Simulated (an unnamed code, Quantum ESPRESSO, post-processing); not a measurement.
# Conductance against width: MgO(001) barriers between Pt(100) leads, part 4 of 4

Wanted: T at the Fermi level along a series, and its decay constant, for MgO(001) barriers between Pt(100) leads.

Quantum ESPRESSO 7.5; plane-wave DFT, PBE, GBRV ultrasoft pseudopotentials; cross-check by the unnamed code with PAW datasets.

So far. Step 6 (Transmission with pwcond.x, 3 layers): The run is unpolarised; a magnetic state was not tried, may lie lower and would change T. Step 6 (Transmission with pwcond.x, 3 layers): T goes from 0.960 to 0.0101, a factor of 95.

## (7) The same in the unnamed code, 3 layers

Level of this step: plane-wave DFT, PBE, unnamed-code PAW (unnamed code).

The input, input.yaml:

```yaml
crystal:
  lattice:
    - [2.8072139213, 0.0, 0.0]
    - [0.0, 2.8072139213, 0.0]
    - [0.0, 0.0, 40.56]
  atoms:
    - { symbol: Pt, position: [0.0, 0.0, 0.0] }
    - { symbol: Pt, position: [0.5, 0.5, 0.0489398422] }
    - { symbol: Pt, position: [0.0, 0.0, 0.0978796844] }
    - { symbol: Pt, position: [0.5, 0.5, 0.1468195266] }
    - { symbol: Pt, position: [0.0, 0.0, 0.1957593688] }
    - { symbol: Pt, position: [0.5, 0.5, 0.244699211] }
    - { symbol: Pt, position: [0.0, 0.0, 0.2936390533] }
    - { symbol: Pt, position: [0.5, 0.5, 0.3425788955] }
    - { symbol: O, position: [0.5, 0.5, 0.3968195266] }
    - { symbol: Mg, position: [0.0, 0.0, 0.3968195266] }
    - { symbol: O, position: [0.0, 0.0, 0.4510601578] }
    - { symbol: Mg, position: [0.5, 0.5, 0.4510601578] }
    - { symbol: O, position: [0.5, 0.5, 0.505300789] }
    - { symbol: Mg, position: [0.0, 0.0, 0.505300789] }
    - { symbol: Pt, position: [0.5, 0.5, 0.5595414201] }
    - { symbol: Pt, position: [0.0, 0.0, 0.6084812623] }
    - { symbol: Pt, position: [0.5, 0.5, 0.6574211045] }
    - { symbol: Pt, position: [0.0, 0.0, 0.7063609467] }
    - { symbol: Pt, position: [0.5, 0.5, 0.755300789] }
    - { symbol: Pt, position: [0.0, 0.0, 0.8042406312] }
    - { symbol: Pt, position: [0.5, 0.5, 0.8531804734] }
    - { symbol: Pt, position: [0.0, 0.0, 0.9021203156] }
    - { symbol: Pt, position: [0.5, 0.5, 0.9510601578] }
kpoints:
  mp_grid: { grid: [8, 8, 1] }
hamiltonian:
  xc: pbe
scf:
  occupations: { method: fermi_dirac, width: 0.1 }
  convergence: { dr2_threshold: 1.0e-08 }
output:
  transmission: { leads: [[0, 2]], e_range: [-0.4, 0.4], de: 0.4, kmesh: [8, 8] }
  write_potential: true
  write_density: true
  volumetric_format: npy
```

Launch:

```
dft run input.yaml --threads 4 --pin off --max-ram 8192MiB --backend cpu --events-out ev --progress --plain --runs-dir out
```

Numbers of over 12 decimals in the logs are rounded to 6 here.

Log:

```text
[...]
Crystal: 23 atoms, lattice volume = 319.631 Å³
Basis set: ecut = 420 eV, 6347 PW (Γ)
Bands: 213, of which v1, the nominal top of the filled ones, is band 177 counted from 1 (176 counted from 0)
Symmetry: 16 space group operations
[...]
k-points: 15 of 64
[...]
k-point 14: bands = [... 173 lower, 21.0875, 21.0875, 21.2278, 21.2278, 22.5721, 22.5721, 23.0460, 23.0460, ... 32 higher]
--- Transmission ---
  basis      : 69 plane waves across, 76 finite elements along
  points     : 15, standing for a mesh of 8 x 8
[...]
channels       : 2.375000e0 a spin
[...]
slowest decay  : 0.0716 /Å at (0.5000, 0.3750)
  junction   : crystal 0 to crystal 0, -1.69 to 34.90 Å
    transmission   : 9.928517e-3 a spin
[...]
[key lines of the parts left out:]
SCF converged after 13 iterations
Free energy (F): -220371.188288 eV
Fermi energy:    20.540745 eV
```

Run time: 26 s. Hardware: 4 threads of Arm Neoverse V2, shared host; peak memory 1.8 GiB.

Numbers from this step:

```
free energy                                  : -220371.1883 eV
energy at zero smearing                      : -220370.6893 eV
smearing term TS                             : 0.9979 eV
Fermi energy                                 : 20.54 eV
transmission at the Fermi level, one spin    : 0.009929
step of the lead's Hamiltonian over a period : 2.5 meV
```

Per spin; mean over the k mesh across the current. Table of transmission, zone mean by energy, zero at the Fermi level:

```csv
energy (eV),"transmission, zone mean"
-0.400,0.00395
0.000,0.00993
0.400,0.0146
```

The unnamed code finds T = 0.00993 against pwcond's 0.0101.

## (8) Self-consistent run, 5 layers

Level of this step: plane-wave DFT, PBE, GBRV ultrasoft pseudopotentials (Quantum ESPRESSO 7.5).

System of this step: 5 layers of MgO(001) between Pt(100) leads. The cell holds 27 atoms: 17 Pt, 5 O and 5 Mg. Its edges and angles: a = 2.807 Å, b = 2.807 Å, c = 44.960 Å, α = 90.0°, β = 90.0°, γ = 90.0°. It derives from MgO. Regions: left lead, 8 atoms (8 Pt); channel, 11 atoms (5 O, 5 Mg and 1 Pt); right lead, 8 atoms (8 Pt). The structure is stacked along c, and the current runs across the ab planes.

The input, j2.scf.in:

```
&control
  prefix = 'j2.scf'
  outdir = './out'
  pseudo_dir = './pseudo'
  calculation = 'scf'
  tprnfor = .true.
/
&system
  ibrav = 0
  nat = 27
  ntyp = 3
  ecutwfc = 40
  ecutrho = 200
  occupations = 'smearing'
  smearing = 'mv'
  degauss = 0.01
/
&electrons
  conv_thr = 1e-07
  mixing_beta = 0.25
  electron_maxstep = 120
  mixing_mode = 'local-TF'
/
ATOMIC_SPECIES
  Pt  195.0840  pt_pbe_v1.4.uspp.F.UPF
  O   15.9990  o_pbe_v1.2.uspp.F.UPF
  Mg  24.3050  mg_pbe_v1.4.uspp.F.UPF
CELL_PARAMETERS angstrom
  2.80721392131059 0.00000000000000 0.00000000000000
  0.00000000000000 2.80721392131059 0.00000000000000
  0.00000000000000 0.00000000000000 44.96000000000000
ATOMIC_POSITIONS crystal
  Pt  0.000000000000 0.000000000000 0.000000000000
  Pt  0.500000000000 0.500000000000 0.044150355872
  Pt  0.000000000000 0.000000000000 0.088300711744
  Pt  0.500000000000 0.500000000000 0.132451067616
  Pt  0.000000000000 0.000000000000 0.176601423488
  Pt  0.500000000000 0.500000000000 0.220751779359
  Pt  0.000000000000 0.000000000000 0.264902135231
  Pt  0.500000000000 0.500000000000 0.309052491103
  O   0.500000000000 0.500000000000 0.357984875445
  Mg  0.000000000000 0.000000000000 0.357984875445
  O   0.000000000000 0.000000000000 0.406917259786
  Mg  0.500000000000 0.500000000000 0.406917259786
  O   0.500000000000 0.500000000000 0.455849644128
  Mg  0.000000000000 0.000000000000 0.455849644128
  O   0.000000000000 0.000000000000 0.504782028470
  Mg  0.500000000000 0.500000000000 0.504782028470
  O   0.500000000000 0.500000000000 0.553714412811
  Mg  0.000000000000 0.000000000000 0.553714412811
  Pt  0.500000000000 0.500000000000 0.602646797153
  Pt  0.000000000000 0.000000000000 0.646797153025
  Pt  0.500000000000 0.500000000000 0.690947508897
  Pt  0.000000000000 0.000000000000 0.735097864769
  Pt  0.500000000000 0.500000000000 0.779248220641
  Pt  0.000000000000 0.000000000000 0.823398576512
  Pt  0.500000000000 0.500000000000 0.867548932384
  Pt  0.000000000000 0.000000000000 0.911699288256
  Pt  0.500000000000 0.500000000000 0.955849644128
K_POINTS automatic
  8 8 1 0 0 0
```

Launch:

```
OMP_NUM_THREADS=1 mpirun -n 4 pw.x -nk 4 -in j2.scf.in > j2.scf.out
```

Log:

```text
[banner, memory and clock lines left out]
Program PWSCF v.7.5 starts
[...]
Message from routine setup:
[...]
number of electrons       =       352.00
     number of Kohn-Sham states=          211
     kinetic-energy cutoff     =      40.0000  Ry
     charge density cutoff     =     200.0000  Ry
[...]
number of k points=    15  Marzari-Vanderbilt smearing, width (Ry)=  0.0100
[...]
Dense  grid:   113891 G-vectors     FFT dimensions: (  24,  24, 384)
[...]
negative rho (up, down):  3.299E+00 0.000E+00
     Starting wfcs are  249 randomized atomic wfcs
[...]
negative rho (up, down):  3.233E+00 0.000E+00
[...]
estimated scf accuracy    <   68329.70803460 Ry
[...]
negative rho (up, down):  3.343E+00 0.000E+00
[...]
estimated scf accuracy    <   53550.05028291 Ry
[...]
negative rho (up, down):  3.311E+00 0.000E+00
[...]
estimated scf accuracy    <    1513.03958980 Ry
[...]
negative rho (up, down):  3.320E+00 0.000E+00
[...]
estimated scf accuracy    <    1754.35007014 Ry
[...]
negative rho (up, down):  3.335E+00 0.000E+00
[...]
estimated scf accuracy    <    1641.43618612 Ry
[...]
negative rho (up, down):  3.419E+00 0.000E+00
[...]
estimated scf accuracy    <    1585.16889509 Ry
[...]
negative rho (up, down):  3.301E+00 0.000E+00
[...]
estimated scf accuracy    <    1342.14562308 Ry
[...]
negative rho (up, down):  3.301E+00 0.000E+00
[...]
estimated scf accuracy    <     198.52148211 Ry
[...]
negative rho (up, down):  3.206E+00 0.000E+00
[...]
estimated scf accuracy    <     404.13228255 Ry
[...]
negative rho (up, down):  3.106E+00 0.000E+00
[...]
estimated scf accuracy    <     260.64835849 Ry
[...]
negative rho (up, down):  3.073E+00 0.000E+00
[...]
estimated scf accuracy    <     132.64907261 Ry
[...]
negative rho (up, down):  3.090E+00 0.000E+00
[...]
estimated scf accuracy    <      20.53972688 Ry
[...]
negative rho (up, down):  3.084E+00 0.000E+00
[...]
estimated scf accuracy    <      58.22787904 Ry
[...]
negative rho (up, down):  3.104E+00 0.000E+00
[...]
estimated scf accuracy    <       7.82092541 Ry
[...]
negative rho (up, down):  3.092E+00 0.000E+00
[...]
estimated scf accuracy    <      29.69094512 Ry
[...]
negative rho (up, down):  3.061E+00 0.000E+00
[...]
estimated scf accuracy    <       5.67934789 Ry
[...]
negative rho (up, down):  3.068E+00 0.000E+00
[...]
estimated scf accuracy    <      57.54481018 Ry
[...]
negative rho (up, down):  3.071E+00 0.000E+00
[...]
estimated scf accuracy    <       2.06268407 Ry
[...]
negative rho (up, down):  3.078E+00 0.000E+00
[...]
estimated scf accuracy    <       2.49967164 Ry
[...]
negative rho (up, down):  3.083E+00 0.000E+00
[...]
estimated scf accuracy    <       0.21939072 Ry
[...]
negative rho (up, down):  3.085E+00 0.000E+00
[...]
estimated scf accuracy    <       0.09866208 Ry
[...]
negative rho (up, down):  3.087E+00 0.000E+00
[...]
estimated scf accuracy    <       0.09850081 Ry
[...]
negative rho (up, down):  3.088E+00 0.000E+00
[...]
estimated scf accuracy    <       0.10757818 Ry
[...]
negative rho (up, down):  3.087E+00 0.000E+00
[...]
estimated scf accuracy    <       0.14261377 Ry
[...]
negative rho (up, down):  3.084E+00 0.000E+00
[...]
estimated scf accuracy    <       0.01614491 Ry
[...]
negative rho (up, down):  3.082E+00 0.000E+00
[...]
estimated scf accuracy    <       0.00732144 Ry
[...]
negative rho (up, down):  3.083E+00 0.000E+00
[...]
estimated scf accuracy    <       0.00302311 Ry
[...]
negative rho (up, down):  3.084E+00 0.000E+00
[...]
estimated scf accuracy    <       0.00631717 Ry
[...]
negative rho (up, down):  3.085E+00 0.000E+00
[...]
estimated scf accuracy    <       0.00131568 Ry
[...]
negative rho (up, down):  3.086E+00 0.000E+00
[...]
estimated scf accuracy    <       0.00067698 Ry
[...]
negative rho (up, down):  3.086E+00 0.000E+00
[...]
estimated scf accuracy    <       0.00016300 Ry
[...]
negative rho (up, down):  3.085E+00 0.000E+00
[...]
estimated scf accuracy    <       0.00007466 Ry
[...]
negative rho (up, down):  3.085E+00 0.000E+00
[...]
estimated scf accuracy    <       0.00006725 Ry
[...]
negative rho (up, down):  3.085E+00 0.000E+00
[...]
estimated scf accuracy    <       0.00004393 Ry
[...]
negative rho (up, down):  3.085E+00 0.000E+00
[...]
estimated scf accuracy    <       0.00001758 Ry
[...]
negative rho (up, down):  3.085E+00 0.000E+00
[...]
estimated scf accuracy    <       0.00000709 Ry
[...]
negative rho (up, down):  3.085E+00 0.000E+00
[...]
estimated scf accuracy    <       0.00000294 Ry
[...]
negative rho (up, down):  3.085E+00 0.000E+00
[...]
estimated scf accuracy    <       0.00000240 Ry
[...]
negative rho (up, down):  3.085E+00 0.000E+00
[...]
estimated scf accuracy    <       0.00000079 Ry
[...]
negative rho (up, down):  3.085E+00 0.000E+00
[...]
estimated scf accuracy    <       0.00000018 Ry
[...]
negative rho (up, down):  3.085E+00 0.000E+00
[...]
the Fermi energy is    19.0763 ev
!    total energy              =   -4370.92454546 Ry
     estimated scf accuracy    <       0.00000007 Ry
     smearing contrib. (-TS)   =      -0.00072204 Ry
     internal energy E=F+TS    =   -4370.92382341 Ry
[...]
one-electron contribution =   -1160.27376513 Ry
     hartree contribution      =     842.28983156 Ry
     xc contribution           =   -1090.07227689 Ry
     ewald contribution        =   -2962.86761295 Ry
     convergence has been achieved in  41 iterations
     negative rho (up, down):  3.085E+00 0.000E+00
[...]
Total force =     0.133597     Total SCF correction =     0.001692
[...]
```

Numbers from this step:

- free energy: -59469.4580 eV
- Fermi energy: 19.08 eV

## (9) Transmission with pwcond.x, 5 layers

The input, j2.cond.in:

```
&inputcond
  outdir = './out'
  prefixt = 'j2.scf'
  tran_file = 'j2.cond.dat'
  bdl = 2.8284271247
  bds = 16.0158795376
  ikind = 1
  ewind = 4.0
  epsproj = 1e-05
  nz1 = 7
  energy0 = 0.4
  denergy = -0.4
/
15
  0.00000000 0.00000000 0.01562500
  0.00000000 0.12500000 0.06250000
  0.00000000 0.25000000 0.06250000
  0.00000000 0.37500000 0.06250000
  0.00000000 0.50000000 0.03125000
  0.12500000 0.12500000 0.06250000
  0.12500000 0.25000000 0.12500000
  0.12500000 0.37500000 0.12500000
  0.12500000 0.50000000 0.06250000
  0.25000000 0.25000000 0.06250000
  0.25000000 0.37500000 0.12500000
  0.25000000 0.50000000 0.06250000
  0.37500000 0.37500000 0.06250000
  0.37500000 0.50000000 0.06250000
  0.50000000 0.50000000 0.01562500
3
```

Launch:

```
OMP_NUM_THREADS=1 mpirun -n 4 pwcond.x -in j2.cond.in > j2.cond.out
```

Log:

```text
[banner, memory and clock lines left out]
Program PWCOND v.7.5 starts

          URL

     ./out/j2.scf.save/

     IMPORTANT: XC functional enforced from input :
     Exchange-correlation= PBE
                           (   1   4   3   4   0   0   0)
     Any further DFT definition will be discarded
     Please, verify this is what you really want

     negative rho (up, down):  3.085E+00 0.000E+00
     Reading collected, re-writing distributed wavefunctions

===== INPUT FILE containing all the regions =====

     GEOMETRY:

     lattice parameter (alat)  =       5.3049  a.u.
[...]
4 -->     1     0.00000     0.00000
    4 -->     2     0.00000     0.00000
    4 -->     3     0.00000     0.00000
    4 -->     4     0.00000     1.00000
   Total T_j, R_j =    0.00000  1.00000

E-Ef(ev), T(x2 spins) =   -0.4000000   0.0000145
   T_tot     0.40000      0.94705E-03
   T_tot     0.00000      0.42726E-03
   T_tot    -0.40000      0.19800E-03

Note: The following floating-point exceptions are signalling: IEEE_UNDERFLOW_FLAG
Note: The following floating-point exceptions are signalling: IEEE_UNDERFLOW_FLAG
Note: The following floating-point exceptions are signalling: IEEE_UNDERFLOW_FLAG
Note: The following floating-point exceptions are signalling: IEEE_UNDERFLOW_FLAG
```

Read from the output:

| Quantity | Value |
| --- | --- |
| lead channels at the Fermi level, one spin | 2.344 |
| transmission at the Fermi level, one spin | 2.14e-4 |
| conductance | 2.14e-4 G₀ |

Per spin; mean over the k mesh across the current. The transmission, zone mean by energy, zero at the Fermi level:

```csv
energy (eV),"transmission, zone mean"
-0.400,9.9e-5
0.000,2.1e-4
0.400,4.7e-4
```

At 0.000 eV; k in fractions of b1, b2. Transmission by k point:

```csv
k1,k2,weight,t,channels
0,0,0.01562,0.007614,4
0,0.125,0.0625,0.001276,2
0,0.25,0.0625,1.92e-5,3
0,0.375,0.0625,5.70e-6,4
0,0.5,0.03125,0,2
0.125,0.125,0.0625,1.74e-4,2
0.125,0.25,0.125,3.70e-6,2
0.125,0.375,0.125,7.10e-6,2
0.125,0.5,0.0625,6.90e-6,4
0.25,0.25,0.0625,2.50e-7,2
0.25,0.375,0.125,3.90e-6,2
0.25,0.5,0.0625,2.15e-6,4
0.375,0.375,0.0625,5.50e-7,2
0.375,0.5,0.0625,0,0
0.5,0.5,0.01562,3.70e-6,2
```

The run is unpolarised; a magnetic state was not tried, may lie lower and would change T.

T goes from 0.0101 to 2.1e-4, a factor of 47.

## (10) Cross-check with the unnamed code, 5 layers

Level of this step: plane-wave DFT, PBE, unnamed-code PAW (unnamed code).

The input, input.yaml:

```yaml
crystal:
  lattice:
    - [2.8072139213, 0.0, 0.0]
    - [0.0, 2.8072139213, 0.0]
    - [0.0, 0.0, 44.96]
  atoms:
    - { symbol: Pt, position: [0.0, 0.0, 0.0] }
    - { symbol: Pt, position: [0.5, 0.5, 0.0441503559] }
    - { symbol: Pt, position: [0.0, 0.0, 0.0883007117] }
    - { symbol: Pt, position: [0.5, 0.5, 0.1324510676] }
    - { symbol: Pt, position: [0.0, 0.0, 0.1766014235] }
    - { symbol: Pt, position: [0.5, 0.5, 0.2207517794] }
    - { symbol: Pt, position: [0.0, 0.0, 0.2649021352] }
    - { symbol: Pt, position: [0.5, 0.5, 0.3090524911] }
    - { symbol: O, position: [0.5, 0.5, 0.3579848754] }
    - { symbol: Mg, position: [0.0, 0.0, 0.3579848754] }
    - { symbol: O, position: [0.0, 0.0, 0.4069172598] }
    - { symbol: Mg, position: [0.5, 0.5, 0.4069172598] }
    - { symbol: O, position: [0.5, 0.5, 0.4558496441] }
    - { symbol: Mg, position: [0.0, 0.0, 0.4558496441] }
    - { symbol: O, position: [0.0, 0.0, 0.5047820285] }
    - { symbol: Mg, position: [0.5, 0.5, 0.5047820285] }
    - { symbol: O, position: [0.5, 0.5, 0.5537144128] }
    - { symbol: Mg, position: [0.0, 0.0, 0.5537144128] }
    - { symbol: Pt, position: [0.5, 0.5, 0.6026467972] }
    - { symbol: Pt, position: [0.0, 0.0, 0.646797153] }
    - { symbol: Pt, position: [0.5, 0.5, 0.6909475089] }
    - { symbol: Pt, position: [0.0, 0.0, 0.7350978648] }
    - { symbol: Pt, position: [0.5, 0.5, 0.7792482206] }
    - { symbol: Pt, position: [0.0, 0.0, 0.8233985765] }
    - { symbol: Pt, position: [0.5, 0.5, 0.8675489324] }
    - { symbol: Pt, position: [0.0, 0.0, 0.9116992883] }
    - { symbol: Pt, position: [0.5, 0.5, 0.9558496441] }
kpoints:
  mp_grid: { grid: [8, 8, 1] }
hamiltonian:
  xc: pbe
scf:
  occupations: { method: fermi_dirac, width: 0.1 }
  convergence: { dr2_threshold: 1.0e-08 }
output:
  transmission: { leads: [[0, 2]], e_range: [-0.4, 0.4], de: 0.4, kmesh: [8, 8] }
  write_potential: true
  write_density: true
  volumetric_format: npy
```

Launch:

```
dft run input.yaml --threads 4 --pin off --max-ram 8192MiB --backend cpu --events-out ev --progress --plain --runs-dir out
```

Log:

```text
[...]
Crystal: 27 atoms, lattice volume = 354.305 Å³
Basis set: ecut = 420 eV, 7019 PW (Γ)
Bands: 232, of which v1, the nominal top of the filled ones, is band 193 counted from 1 (192 counted from 0)
Symmetry: 16 space group operations
[...]
k-points: 15 of 64
[...]
k-point 14: bands = [... 189 lower, 20.3167, 20.3167, 20.4566, 20.4566, 21.7973, 21.7973, 22.2833, 22.2833, ... 35 higher]
--- Transmission ---
  basis      : 69 plane waves across, 80 finite elements along
  points     : 15, standing for a mesh of 8 x 8
[...]
channels       : 2.375000e0 a spin
[...]
slowest decay  : 0.0716 /Å at (0.5000, 0.3750)
  junction   : crystal 0 to crystal 0, -1.69 to 39.30 Å
    transmission   : 2.288675e-4 a spin
[...]
[key lines of the parts left out:]
SCF converged after 16 iterations
Free energy (F): -225359.034496 eV
Fermi energy:    19.770028 eV
```

Elapsed: 36 s, on 4 threads; peak memory 2 GiB; 2.3 min of CPU time.

This step gave:

| Quantity | Value |
| --- | --- |
| free energy | -225359.0345 eV |
| energy at zero smearing | -225358.5353 eV |
| smearing term TS | 0.9984 eV |
| Fermi energy | 19.77 eV |
| transmission at the Fermi level, one spin | 2.29e-4 |
| lead channels at the Fermi level, one spin | 2.375 |
| step of the lead's Hamiltonian over a period | 2.4 meV |

Per spin; mean over the k mesh across the current. The transmission, zone mean by energy, zero at the Fermi level:

```csv
energy (eV),"transmission, zone mean"
-0.400,1.0e-4
0.000,2.3e-4
0.400,5.1e-4
```

The unnamed code finds T = 2.3e-4 against pwcond's 2.1e-4.

## (11) The series side by side

All levels:

```csv
level,T by pwcond,T by the unnamed code,lead channels
1,0.9597,0.9423,2.375
3,0.01008,0.009929,2.375
5,2.14e-4,2.29e-4,2.344
```

## (12) By hand

For the narrowest barrier, the Landauer sum over the mesh, Σ w T = 0.1250 × 1.16 + 0.1250 × 1.16 + 0.1250 × 0.785 + … = 0.9597.

G = 0.96 × 77.48 µS = 74.4 µS a cell. Times the area of 7.880 Å², the resistance-area product is A/G = 1.06 fΩ m², the leads' contact resistance included.

## (13) Summary of results

```
conductance a cell at 1 layer                 : 0.960 G₀
conductance a cell at 3 layers                : 0.0101 G₀
conductance a cell at 5 layers                : 2.1e-4 G₀
fall of ln T per layer over the last interval : 1.93
```

The conductance goes from 0.960 G₀ at 1 layer to 2.1e-4 G₀ at 5 layers (PBE, GBRV ultrasoft). Interval by interval ln T falls by 2.28 and 1.93 per layer. Over the last interval each layer cuts T by a factor of 6.9. The unnamed code follows the series within a factor of 1.07. Points with over 2.5 times the mean carry up to 93 % of T, so the means lean on few points, and the mesh was not tested. The geometries are as built, not relaxed, and the leads are short. A semilocal barrier gap is too small, so real barriers mostly pass less. Spin-orbit coupling is left out; depending on the atoms that carry the levels of interest, it can split and shift them by tenths of an eV to an eV or more.

[Logs are printed without paths, hosts, clocks, repeated set-up lines and the standing remarks that a program may print on its own settings, such as how far it seeks lower states.]

[Hosts, paths, dates, database ids (printed as entryN), source tags and the programs' standing remarks are cut or masked in the printed files.]

[Maps of the electrostatic potential energy from the unnamed code leave out the sawtooth potential of an applied field or a dipole correction, so their vacuum need not be flat; planar profiles and work functions include it.]
